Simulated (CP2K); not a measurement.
Consider 2-vinylpyridine at its PBE geometry (Å).

```xyz
15

C     2.7561   -0.4742   -0.4728
C     1.8273    0.4854   -0.3343
C     0.3893    0.3162   -0.0751
C    -0.2370   -0.9379    0.0657
C    -1.6049   -0.9961    0.3108
C    -2.3241    0.1990    0.4038
C    -1.6283    1.4005    0.2492
N    -0.3085    1.4774    0.0170
H     3.7960   -0.2119   -0.6635
H     2.5276   -1.5386   -0.4033
H     2.1199    1.5342   -0.4153
H     0.3444   -1.8563   -0.0114
H    -2.1068   -1.9575    0.4241
H    -3.3971    0.2031    0.5918
H    -2.1539    2.3568    0.3133
```

Method: CP2K XAS_TDP, all-electron GAPW, PBEh(45%), aug-cc-pVDZ, TDA, GW2X-corrected core level, no relativity.

Question: Predict the bright core excitations at the C K edge.

Leading lines: C1 286.47 eV, C2 286.76 eV, C3 287.29 eV, C4 286.88 eV, C5 287.11 eV and C6 286.95 eV. The leading line of an atom is its first one with 35 % of the strongest within 2.5 eV of its lowest line over the strength cut. Core ionisation energies at this level: C4 292.08, C6 292.04, C3 292.83, C5 292.58, C1 292.05 and C2 292.14 eV.

The first six lines of each atom computed with a strength over 0.0015:

```
                    atom  energy (eV)  states  strength, one atom  above the computed threshold
C1 (bonded to C and 2 H)       286.47       1              0.0468                              
                               290.16       1              0.0055                              
                               290.59       1              0.0176                              
                               291.26       1              0.0037                              
                               291.74       1              0.0025                              
                               291.79       1              0.0059                              
C2 (bonded to 2 C and H)       286.76       1              0.0415                              
                               289.76       1              0.0046                              
                               290.39       1              0.0110                              
                               290.55       1              0.0097                              
                               291.01       1              0.0024                              
                               291.93       1              0.0020                              
C3 (bonded to 2 C and N)       287.29       1              0.0480                              
                               291.17       1              0.0125                              
                               293.75       1              0.0017                           yes
                               293.81       1              0.0080                           yes
                               294.17       1              0.0085                           yes
                               294.31       1              0.0024                           yes
C4 (bonded to 2 C and H)       286.88       1              0.0476                              
                               290.12       1              0.0105                              
                               291.12       1              0.0021                              
                               291.76       1              0.0018                              
                               291.82       1              0.0039                              
                               292.01       1              0.0017                              
C5 (bonded to 2 C and H)       287.11       1              0.0536                              
                               290.46       1              0.0116                              
                               291.77       1              0.0029                              
                               292.07       1              0.0047                              
                               292.46       1              0.0022                              
                               293.21       1              0.0022                           yes
C6 (bonded to 2 C and H)       286.95       1              0.0470                              
                               289.99       1              0.0111                              
                               291.27       1              0.0086                              
                               291.73       1              0.0023                              
                               292.49       1              0.0024                           yes
                               292.81       1              0.0026                           yes
```

Lines are vertical, at one geometry, with no vibrational structure. GW2X ionisation energies and lines can be off by 1 to 2 eV either way, and a good line position may hide errors that cancel. These values hold no scalar relativity, about 0.1 eV for C 1s. Rydberg lines, and the discretised continuum above threshold, depend on the basis and the box.

Run time: 82 s on 2 threads of Arm Neoverse V1, shared host (CP2K, core-level spectrum, PBEh(45%), all-electron, C7H7N, 15 atoms, basis aug-cc-pVDZ).

[Banner, clock and machine lines of the logs are left out without a mark of their own.]

[Logs are printed without paths, hosts, clocks, repeated set-up lines and the standing remarks that a program may print on its own settings, such as how far it seeks lower states.]

[Hosts, paths, dates, database ids (printed as entryN), source tags and the programs' standing remarks are cut or masked in the printed files.]
